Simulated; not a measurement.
**Phonon-limited resistivity of HfZnAg in the AlB2 type**

Aim: how strongly do electrons couple to phonons in HfZnAg in the AlB2 type, and what resistivity does that give?

Calculated with an electronic-structure code; DFT PBEsol, scalar-relativistic, plane waves, PAW; PAW set soft_1.

The structure was built from a prototype and need not be the compound's stable phase.

## 1. The structure

It takes space group P-6m2 (No. 187, hexagonal). The conventional cell has a = 3.918 Å, b = 3.918 Å, c = 4.114 Å, α = 90.00°, β = 90.00°, γ = 120.00°. Nearest to Hf lie 6 Ag at 3.06 Å and 6 Zn at 3.06 Å. Nearest to Zn lie 3 Ag at 2.26 Å and 6 Hf at 3.06 Å. Nearest to Ag lie 3 Zn at 2.26 Å and 6 Hf at 3.06 Å. Farther neighbours are not listed.

## 2. Quick single point

One cheap point first: pressure, gap and cost.

input.yaml reads:

```yaml
crystal:
  lattice:
    - [3.91768, 0.0, 0.0]
    - [-1.95884, 3.39281, 0.0]
    - [0.0, 0.0, 4.11357]
  atoms:
    - { symbol: Hf, position: [0.0, 0.0, 0.0] }
    - { symbol: Zn, position: [0.33333333, 0.66666667, 0.5] }
    - { symbol: Ag, position: [0.66666667, 0.33333333, 0.5] }
kpoints:
  mp_grid: { grid: [6, 6, 4] }
hamiltonian:
  xc: pbesol
  pseudopotentials: { kind: paw, paw: { folder: soft_1 }, xc_functional: pbe }
scf:
  occupations: { method: gaussian, width: 0.1 }
output:
  forces: true
  stress: true
  eigenvalues: true
```

Launch:

```
$ dft run input.yaml --threads 4 --pin off --max-ram 12288MiB --backend cpu --events-out ev --progress --plain --runs-dir out
```

Numbers of over 12 decimals in the logs are rounded to 6 here.

The log of the run:

```text
[the first part of the log is left out]
Entropy (-TS):   -0.019624 eV (-6.541 meV/atom)
Fermi energy:    15.847077 eV
--- Per-component energies (eV) ---
  E_band       = -265.153157
  E_kinetic    = 1022.738224
  E_local      = -10602.092818  (includes V_loc(G=0)·N_el)
  E_nonlocal   = 916.277191
  E_hartree    = 4938.697760
  E_xc         = -501.297791
  E_vxc        = -508.110625  (∫ρ·V_xc dr)
  E_paw        = -13318.395903  (= ΣΔE_a)
  E_vpaw       = -971.351471  (= ΣTr[D̂ρ^β])
  E_aug_tail   = 0.000230  (compensation charges beyond the density's cutoff)
  E_ewald      = -8858.979948
  E_core_change = 2.371152  (= ΣΔE_core)
  E_smearing   = -0.019624  (= −TS)
  E_closure    = 0.000000  (closes the sum)
  Σ components = -26400.701526   (vs F -26400.701526, Δ=0.00e0)
--- Forces (eV/Å), atoms counted from 1 ---
  atom   1  Hf    -0.00000000    -0.00000000     0.00000000
  atom   2  Zn    -0.00000000    -0.00000000     0.00000000
  atom   3  Ag     0.00000000     0.00000000     0.00000000
  max |Σ_I F_I| component: 1.48e-16 eV/Å
--- Stress (GPa, compression-positive) ---
       17.387891       0.000000       0.000000
       -0.000000      17.387891       0.000000
        0.000000       0.000000     -10.430324
  P = ⅓ Tr σ = 8.1152 GPa (81.152 kbar)
--- Band table (eV; the first three rows and the last of 21) ---
  k-point 0: bands = ["-77.1553", "-47.0537", "-40.7014", "-40.7014", "-40.5092", "-15.5893", "-15.5657", "-15.5657", "2.9837", "2.9975", "3.0006", "3.0030", "3.0030", "3.0038", "3.0038", "6.8077", "8.3208", "8.4560", "8.4560", "8.5161", "8.5161", "9.7159", "9.7159", "10.4494", "10.6509", "10.6509", "15.7160", "16.0747", "16.0747", "16.7792", "18.1362", "18.1362", "21.7096", "23.3767", "23.7717"]
  k-point 1: bands = ["-77.1553", "-47.0536", "-40.7013", "-40.7013", "-40.5094", "-15.6050", "-15.5649", "-15.5649", "2.9843", "2.9975", "2.9980", "3.0046", "3.0046", "3.0055", "3.0055", "7.2194", "8.4404", "8.4404", "8.4775", "8.4775", "8.6100", "9.6448", "9.6448", "10.5605", "10.6460", "10.6460", "13.5917", "16.5624", "16.5624", "17.2157", "17.9010", "17.9010", "22.7014", "22.9867", "22.9867"]
  k-point 2: bands = ["-77.1553", "-47.0534", "-40.7013", "-40.7013", "-40.5096", "-15.6207", "-15.5640", "-15.5640", "2.9850", "2.9954", "2.9975", "3.0059", "3.0059", "3.0073", "3.0073", "7.5876", "8.4224", "8.4224", "8.4392", "8.4392", "9.4461", "9.5887", "9.5887", "10.6296", "10.6296", "10.7381", "11.4383", "17.2694", "17.2694", "17.6147", "17.6147", "17.8063", "21.8343", "21.8343", "23.0712"]
  k-point 20: bands = ["-77.1543", "-47.0514", "-40.7059", "-40.7027", "-40.5097", "-15.6088", "-15.6076", "-15.6068", "2.9868", "2.9931", "3.0005", "3.0044", "3.0049", "3.0058", "3.0069", "7.5323", "8.1097", "8.2284", "8.3501", "8.6146", "9.7271", "10.0490", "10.7405", "10.8428", "11.4395", "12.3758", "12.4462", "14.7595", "15.0157", "15.0496", "18.5195", "18.5384", "20.5651", "20.8941", "20.9503"]
```

The job ended after 1.8 s (4 threads of Arm Neoverse V1, shared host; peak memory 0.36 GiB).

This step gave:

| Property | Result |
| --- | --- |
| pressure | 8.115 GPa |
| volume per atom | 18.23 Å³/atom |
| metallic on mesh | yes |
| gap on the k-mesh | 0 eV |

The start is at 8.1 GPa on this mesh and has no gap.

## 3. Rough relaxation

Large forces or a large pressure at the start call for a first relaxation with loose thresholds.

input.yaml, as its differences from that of step 2:

```diff
@@ -10,3 +10,3 @@
 kpoints:
-  mp_grid: { grid: [6, 6, 4] }
+  mp_grid: { grid: [6, 6, 6] }
 hamiltonian:
@@ -20 +20,6 @@
   eigenvalues: true
+relax:
+  adjacent_minimum: "off"
+  f_tol: 0.05
+  max_steps: 80
+  cell: { stress_tol: 0.5 }
```

The log of the run:

```text
[...]
Crystal: 3 atoms, lattice volume = 54.677 Å³
Basis set: ecut = 420 eV, 1105 PW (Γ), exchange–correlation on 54×54×60 points (8 copies of the dense FFT grid, shifted against one another)
Bands: 35, of which v1, the nominal top of the filled ones, is band 29 counted from 1 (28 counted from 0)
Symmetry: 12 space group operations
[...]
k-points: 28 of 216 (time reversal used)
[...]
SCF iter   1: F=—  HF=-26405.814992 eV  |F-HF|=—  |Δ(HF+E_count)|=         —  Δρ=2.11e-1  dr2=3.66e1  ethr=3.10e-3  ⟨swp⟩=5.2  Hψ=3784  notcnv=0
[...]
SCF iter  12: F=-26400.732537 eV  HF=-26400.732537 eV  |F-HF|=5.64e-9  |Δ(HF+E_count)|=   1.64e-8  Δρ=3.64e-6  dr2=8.41e-9  ethr=1.75e-10  ⟨swp⟩=10.8  Hψ=4365  notcnv=0
SCF 1 converged in 12 iterations: F = -26400.732537 eV  dr2 = 8.41e-9
[...]
relax step   1: F+E_penalty+E_count = -26400.73253681 eV  Δ(F+E_penalty+E_count) = +0.000e0 eV  max|allowed force component| = 1.049e-16 eV/Å  Δτ_max = 0.0000 Å  P = +8.028 GPa  Ω = 54.677 Å³  (12 SCF iters, dr2 threshold 1.00e-7 eV, accepted)
Crystal: 3 atoms, lattice volume = 55.475 Å³
Basis set: ecut = 420 eV, 1117 PW (Γ), exchange–correlation on 54×54×60 points (8 copies of the dense FFT grid, shifted against one another)
[...]
iter 1 solved again at ethr=6.48e-5 eV; its pass at ethr=3.10e-3 eV (dr2=3.69e-2 eV) is discarded
[...]
SCF iter   9: F=-26401.205377 eV  HF=-26401.205377 eV  |F-HF|=1.49e-8  |Δ(HF+E_count)|=   1.63e-7  Δρ=9.47e-6  dr2=3.81e-8  ethr=5.26e-10  ⟨swp⟩=7.8  Hψ=5272  notcnv=0
SCF 2 converged in 9 iterations: F = -26401.205377 eV  dr2 = 3.81e-8
relax step   2: F+E_penalty+E_count = -26401.20537664 eV  Δ(F+E_penalty+E_count) = -4.728e-1 eV  max|allowed force component| = 1.326e-16 eV/Å  Δτ_max = 0.0000 Å  P = +2.316 GPa  Ω = 55.475 Å³  energy of the carried Pulay correction = -4.201e-4 eV  (9 SCF iters, dr2 threshold 3.00e-7 eV, accepted)
Crystal: 3 atoms, lattice volume = 54.762 Å³
Basis set: ecut = 420 eV, 1045 PW (Γ), exchange–correlation on 54×54×60 points (8 copies of the dense FFT grid, shifted against one another)
[...]
SCF iter   9: F=-26401.526570 eV  HF=-26401.526570 eV  |F-HF|=9.20e-8  |Δ(HF+E_count)|=   6.49e-8  Δρ=1.56e-5  dr2=1.06e-7  ethr=5.26e-10  ⟨swp⟩=5.5  Hψ=4351  notcnv=0
SCF 3 converged in 9 iterations: F = -26401.526570 eV  dr2 = 1.06e-7
relax step   3: F+E_penalty+E_count = -26401.52656989 eV  Δ(F+E_penalty+E_count) = -3.212e-1 eV  max|allowed force component| = 4.009e-17 eV/Å  Δτ_max = 0.0000 Å  P = +1.091 GPa  Ω = 54.762 Å³  energy of the carried Pulay correction = -1.553e-4 eV  (9 SCF iters, dr2 threshold 3.00e-7 eV, accepted)
[... from here on, the SCF cycles and remarks between the steps are left out ...]
relax step   4: F+E_penalty+E_count = -26401.82906261 eV  Δ(F+E_penalty+E_count) = -3.025e-1 eV  max|allowed force component| = 1.018e-16 eV/Å  Δτ_max = 0.0000 Å  P = +0.624 GPa  Ω = 53.756 Å³  energy of the carried Pulay correction = +2.492e-4 eV  (10 SCF iters, dr2 threshold 3.00e-7 eV, accepted)
relax step   5: F+E_penalty+E_count = -26402.09231810 eV  Δ(F+E_penalty+E_count) = -2.633e-1 eV  max|allowed force component| = 2.544e-16 eV/Å  Δτ_max = 0.0000 Å  P = +1.335 GPa  Ω = 52.417 Å³  energy of the carried Pulay correction = +8.216e-4 eV  (9 SCF iters, dr2 threshold 3.00e-7 eV, accepted)
relax step   6: F+E_penalty+E_count = -26402.26023033 eV  Δ(F+E_penalty+E_count) = -1.679e-1 eV  max|allowed force component| = 2.313e-17 eV/Å  Δτ_max = 0.0000 Å  P = +2.061 GPa  Ω = 51.289 Å³  energy of the carried Pulay correction = +1.306e-3 eV  (9 SCF iters, dr2 threshold 3.00e-7 eV, accepted)
relax step   7: F+E_penalty+E_count = -26402.35938468 eV  Δ(F+E_penalty+E_count) = -9.915e-2 eV  max|allowed force component| = 5.474e-17 eV/Å  Δτ_max = 0.0000 Å  P = +1.759 GPa  Ω = 50.421 Å³  energy of the carried Pulay correction = +1.672e-3 eV  (9 SCF iters, dr2 threshold 3.00e-7 eV, accepted)
relax step   8: F+E_penalty+E_count = -26402.27929186 eV  Δ(F+E_penalty+E_count) = +8.009e-2 eV  max|allowed force component| = 2.930e-17 eV/Å  Δτ_max = 0.0000 Å  P = +2.838 GPa  Ω = 49.669 Å³  energy of the carried Pulay correction = +1.991e-3 eV  (9 SCF iters, dr2 threshold 3.00e-7 eV, rejected (line search))
relax step   9: F+E_penalty+E_count = -26402.35681188 eV  Δ(F+E_penalty+E_count) = +2.573e-3 eV  max|allowed force component| = 9.483e-17 eV/Å  Δτ_max = 0.0000 Å  P = -3.430 GPa  Ω = 52.246 Å³  energy of the carried Pulay correction = +7.779e-4 eV  (12 SCF iters, rejected (line search))
relax step  10: F+E_penalty+E_count = -26402.37180116 eV  Δ(F+E_penalty+E_count) = -1.242e-2 eV  max|allowed force component| = 5.435e-17 eV/Å  Δτ_max = 0.0000 Å  P = +0.019 GPa  Ω = 50.891 Å³  energy of the carried Pulay correction = +1.431e-3 eV  (10 SCF iters, accepted)
relax step  11: F+E_penalty+E_count = -26402.37313263 eV  Δ(F+E_penalty+E_count) = -1.331e-3 eV  max|allowed force component| = 5.397e-17 eV/Å  Δτ_max = 0.0000 Å  P = +0.010 GPa  Ω = 50.826 Å³  energy of the carried Pulay correction = +1.456e-3 eV  (6 SCF iters, dr2 threshold 3.00e-7 eV, accepted)
relax step  12: F+E_penalty+E_count = -26402.39657500 eV  Δ(F+E_penalty+E_count) = -2.344e-2 eV  max|allowed force component| = 5.397e-17 eV/Å  Δτ_max = 0.0000 Å  P = +0.862 GPa  Ω = 50.826 Å³  stress off target by 1.23e0 GPa  SCF on the basis re-selected at this cell (its energy is not comparable with the rows above)  (8 SCF iters)
relax step  13: F+E_penalty+E_count = -26402.39795951 eV  Δ(F+E_penalty+E_count) = -1.385e-3 eV  max|allowed force component| = 2.776e-17 eV/Å  Δτ_max = 0.0000 Å  P = +0.163 GPa  Ω = 51.098 Å³  energy of the carried Pulay correction = -1.396e-4 eV  (6 SCF iters, dr2 threshold 3.00e-7 eV, accepted)
[...]
SCF iter   5: F=-26402.398113 eV  HF=-26402.398113 eV  |F-HF|=1.73e-9  |Δ(HF+E_count)|=  7.64e-10  Δρ=2.52e-6  dr2=1.97e-9  ethr=5.26e-12  ⟨swp⟩=5.1  Hψ=3812  notcnv=0
SCF 14 converged in 5 iterations: F = -26402.398113 eV  dr2 = 1.97e-9
relax step  14: F+E_penalty+E_count = -26402.39811341 eV  Δ(F+E_penalty+E_count) = -1.539e-4 eV  max|allowed force component| = 5.705e-17 eV/Å  Δτ_max = 0.0000 Å  P = +0.161 GPa  Ω = 51.098 Å³  stress off target by 1.99e-1 GPa  SCF on the basis re-selected at this cell (its energy is not comparable with the rows above)  (5 SCF iters)
[...]
SCF converged after 5 iterations
Free energy (F): -26402.398113 eV
[...]
Internal energy: -26402.392468 eV  (E = F + TS)
E sigma→0 (E₀):  -26402.395291 eV
Entropy (-TS):   -0.005645 eV (-1.882 meV/atom)
Fermi energy:    17.146151 eV
[...]
--- Stress (GPa, compression-positive) ---
        0.142409       0.000000       0.000000
        0.000000       0.142409       0.000000
        0.000000       0.000000       0.199222
  P = ⅓ Tr σ = 0.1613 GPa (1.613 kbar)
--- Band table (eV; the first three rows and the last of 28) ---
  k-point 0: bands = [... 25 lower, 12.5930, 15.5165, 15.5165, 15.7618, 19.7060, 21.5693, 21.5693, 21.7403, ... 2 higher]
  k-point 1: bands = [... 25 lower, 12.1996, 16.2837, 16.2837, 16.8557, 19.4623, 19.4623, 19.9847, 23.0260, ... 2 higher]
  k-point 2: bands = [... 25 lower, 12.4235, 17.3353, 17.8149, 17.8149, 18.0811, 18.0811, 20.8203, 22.1659, ... 2 higher]
  k-point 27: bands = [... 25 lower, 13.7116, 15.3935, 16.0701, 16.8391, 17.8031, 19.6526, 21.0714, 21.5483, ... 2 higher]
--- Relaxed structure (12 steps of the walk, 10 accepted, 2 SCFs on fresh bases) ---
  F+E_penalty+E_count = -26402.39811341 eV   max|allowed force component| = 5.705e-17 eV/Å   (the final SCF, on the basis selected at the relaxed cell)
  cell:  # Å, volume = 51.0976 Å³
    - [4.539178, 0, 0.0]
    - [-2.269589, 3.931043, 0.0]
    - [0.0, 0.0, 2.863618]
  atoms:
    - { symbol: Hf, position: [0, 0, 0.0] }
    - { symbol: Zn, position: [0.333333, 0.666667, 0.5] }
    - { symbol: Ag, position: [0.666667, 0.333333, 0.5] }
```

Wall time 34 s (4 threads); peak memory 0.46 GiB.

Step by step:

```
step  energy less that of the first step (eV)  largest force component (eV/Å)  pressure (GPa)  volume (Å³)
   1                                   0.0000                          0.0000            8.03        54.68
   2                                  -0.4728                          0.0000            2.32        55.48
   3                                  -0.7940                          0.0000            1.09        54.76
   4                                  -1.0965                          0.0000            0.62        53.76
   5                                  -1.3598                          0.0000            1.34        52.42
   6                                  -1.5277                          0.0000            2.06        51.29
   7                                  -1.6268                          0.0000            1.76        50.42
   8                                  -1.5468                          0.0000            2.84        49.67
   9                                  -1.6243                          0.0000           -3.43        52.25
  10                                  -1.6393                          0.0000            0.02        50.89
  11                                  -1.6406                          0.0000            0.01        50.83
 12*                                  -1.6640                          0.0000            0.86        50.83
  13                                  -1.6654                          0.0000            0.16        51.10
 14*                                  -1.6656                          0.0000            0.16        51.10
```

Relaxation steps marked * repeat the geometry before them on a plane-wave basis chosen anew for their cell, so energy and pressure can jump there. Relaxation steps 8, 9 were tried and not accepted.

The run keeps the 12 symmetry operations that it works with, so distortions that break them were not tested.

```
     cell as run  before  after   change
           a (Å)   3.918  4.539  +15.9 %
           b (Å)   3.918  4.539  +15.9 %
           c (Å)   4.114  2.864  -30.4 %
volume (Å³/atom)   18.23  17.03   -6.5 %
```

Final coordinates:

```
Hf Zn Ag
1.0
     4.53918    0.00000    0.00000
    -2.26959    3.93104    0.00000
     0.00000    0.00000    2.86362
Hf Zn Ag
1 1 1
Cartesian
  0.0000 0.0000 0.0000
  0.0000 2.6207 1.4318
  2.2696 1.3103 1.4318
```

Numbers from this step:

```
pressure        : 0.1613 GPa
volume per atom : 17.03 Å³/atom
```

The largest force is now zero by symmetry and the largest stress component 0.20 GPa.

## 4. Relaxing cell and atoms

The structure is brought to rest under this functional.

input.yaml, the sections that differ from step 3:

```yaml
crystal:
  lattice:
    - [4.5391778559, 0.0, 0.0]
    - [-2.2695889279, 3.9310433355, 0.0]
    - [0.0, 0.0, 2.8636182234]
  atoms:
    - { symbol: Hf, position: [0.0, 0.0, 0.0] }
    - { symbol: Zn, position: [0.3333333333, 0.6666666667, 0.5] }
    - { symbol: Ag, position: [0.6666666667, 0.3333333333, 0.5] }
kpoints:
  mp_grid: { grid: [9, 9, 10] }
relax:
  adjacent_minimum: "off"
  f_tol: 0.005
  max_steps: 80
  cell: { stress_tol: 0.05 }
# hamiltonian, scf, output: as in step 3
```

The log of the run:

```text
[the first part of the log is left out]
  E_paw        = -13317.243173  (= ΣΔE_a)
  E_vpaw       = -970.090241  (= ΣTr[D̂ρ^β])
  E_aug_tail   = 0.000153  (compensation charges beyond the density's cutoff)
  E_ewald      = -9146.267501
  E_core_change = 2.371152  (= ΣΔE_core)
  E_smearing   = -0.008810  (= −TS)
  E_closure    = -0.000000  (closes the sum)
  Σ components = -26402.419402   (vs F -26402.419402, Δ=0.00e0)
[...]
--- Stress (GPa, compression-positive) ---
        0.007759      -0.000000       0.000000
       -0.000000       0.007759       0.000000
        0.000000       0.000000      -0.006193
  P = ⅓ Tr σ = 0.0031 GPa (0.031 kbar)
--- Band table (eV; the first three rows and the last of 72) ---
[...]
--- Relaxed structure (4 steps of the walk, 4 accepted, 1 SCFs on fresh bases) ---
[...]
cell:  # Å, volume = 50.9960 Å³
    - [4.506854, -2.8662056339321105e-11, 0.0]
    - [-2.253427, 3.903050, 0.0]
    - [0.0, 0.0, 2.899068]
  atoms:
    - { symbol: Hf, position: [0, 0, 0.0] }
    - { symbol: Zn, position: [0.333333, 0.666667, 0.5] }
    - { symbol: Ag, position: [0.666667, 0.333333, 0.5] }
```

The job ended after 24 s (4 threads; peak memory 0.51 GiB; 93 s of CPU time).

The steps of the relaxation:

```
step  energy less that of the first step (eV)  largest force component (eV/Å)  pressure (GPa)  volume (Å³)
   1                                   0.0000                          0.0000           -0.48        51.10
   2                                  -0.0046                          0.0000            0.24        50.88
   3                                  -0.0045                          0.0000           -0.35        51.16
   4                                  -0.0048                          0.0000            0.00        51.00
   5                                  -0.0047                          0.0000            0.00        51.00
```

The log counts 1 steps on a newly chosen plane-wave basis, not all of them marked here; energy and pressure can jump at such steps.

```
conventional cell, symmetrised  before  after  change
                         a (Å)   4.539  4.507  -0.7 %
                         b (Å)   4.539  4.507  -0.7 %
                         c (Å)   2.864  2.899  +1.2 %
              volume (Å³/atom)   17.03  17.00  -0.2 %
```

Final coordinates:

```
Hf Zn Ag
1.0
     4.50685    0.00000    0.00000
    -2.25343    3.90305    0.00000
     0.00000    0.00000    2.89907
Hf Zn Ag
1 1 1
Cartesian
  0.0000 0.0000 0.0000
  0.0000 2.6020 1.4495
  2.2534 1.3010 1.4495
```

This step gave:

* pressure: 0.003108 GPa
* volume per atom: 17.00 Å³/atom

The largest force is now zero by symmetry and the largest stress component 0.0078 GPa.

## 5. Tight relaxation

No force is left; the cell is relaxed once more with another smearing and tight thresholds.

input.yaml, the sections that differ from step 4:

```yaml
crystal:
  lattice:
    - [4.5068537147, 0.0, 0.0]
    - [-2.2534268573, 3.9030498081, 0.0]
    - [0.0, 0.0, 2.8990683321]
  atoms:
    - { symbol: Hf, position: [0.0, 0.0, 0.0] }
    - { symbol: Zn, position: [0.3333333333, 0.6666666667, 0.5] }
    - { symbol: Ag, position: [0.6666666667, 0.3333333333, 0.5] }
scf:
  occupations: { method: methfessel_paxton, width: 0.2 }
relax:
  adjacent_minimum: "off"
  f_tol: 0.001
  max_steps: 60
  cell: { stress_tol: 0.01 }
# kpoints, hamiltonian, output: as in step 4
```

The log of the run:

```text
[the first part of the log is left out]
  E_paw        = -13317.243666  (= ΣΔE_a)
  E_vpaw       = -970.091384  (= ΣTr[D̂ρ^β])
  E_aug_tail   = 0.000153  (compensation charges beyond the density's cutoff)
  E_ewald      = -9146.350645
  E_core_change = 2.371152  (= ΣΔE_core)
  E_smearing   = -0.001192  (= −TS)
  E_closure    = -0.000000  (closes the sum)
  Σ components = -26402.414450   (vs F -26402.414450, Δ=0.00e0)
[...]
--- Stress (GPa, compression-positive) ---
        0.000486       0.000000       0.000000
        0.000000       0.000486       0.000000
        0.000000       0.000000      -0.000264
  P = ⅓ Tr σ = 0.0002 GPa (0.002 kbar)
--- Band table (eV; the first three rows and the last of 72) ---
[...]
--- Relaxed structure (4 steps of the walk, 3 accepted, 1 SCFs on fresh bases) ---
[...]
cell:  # Å, volume = 50.9933 Å³
    - [4.507634, -2.8872587874545204e-11, 0]
    - [-2.253817, 3.903725, 0]
    - [0, 0, 2.897911]
  atoms:
    - { symbol: Hf, position: [0, 0, 0] }
    - { symbol: Zn, position: [0.333333, 0.666667, 0.500000] }
    - { symbol: Ag, position: [0.666667, 0.333333, 0.500000] }
```

The job ended after 24 s (4 threads; peak memory 0.51 GiB; 91 s of CPU time).

Little changed from the start: no atom moved by 0.005 Å and no cell edge by 0.1 %.

Numbers from this step:

| Quantity | Value |
| --- | --- |
| pressure | 2.36e-4 GPa |

The largest force is now zero by symmetry and the largest stress component 4.9e-4 GPa, small enough for phonons.

(Continued in part 2 of 4.)

[Logs are printed without paths, hosts, clocks, repeated set-up lines and the standing remarks that a program may print on its own settings, such as how far it seeks lower states.]

[Hosts, paths, dates, database ids (printed as entryN), source tags and the programs' standing remarks are cut or masked in the printed files.]
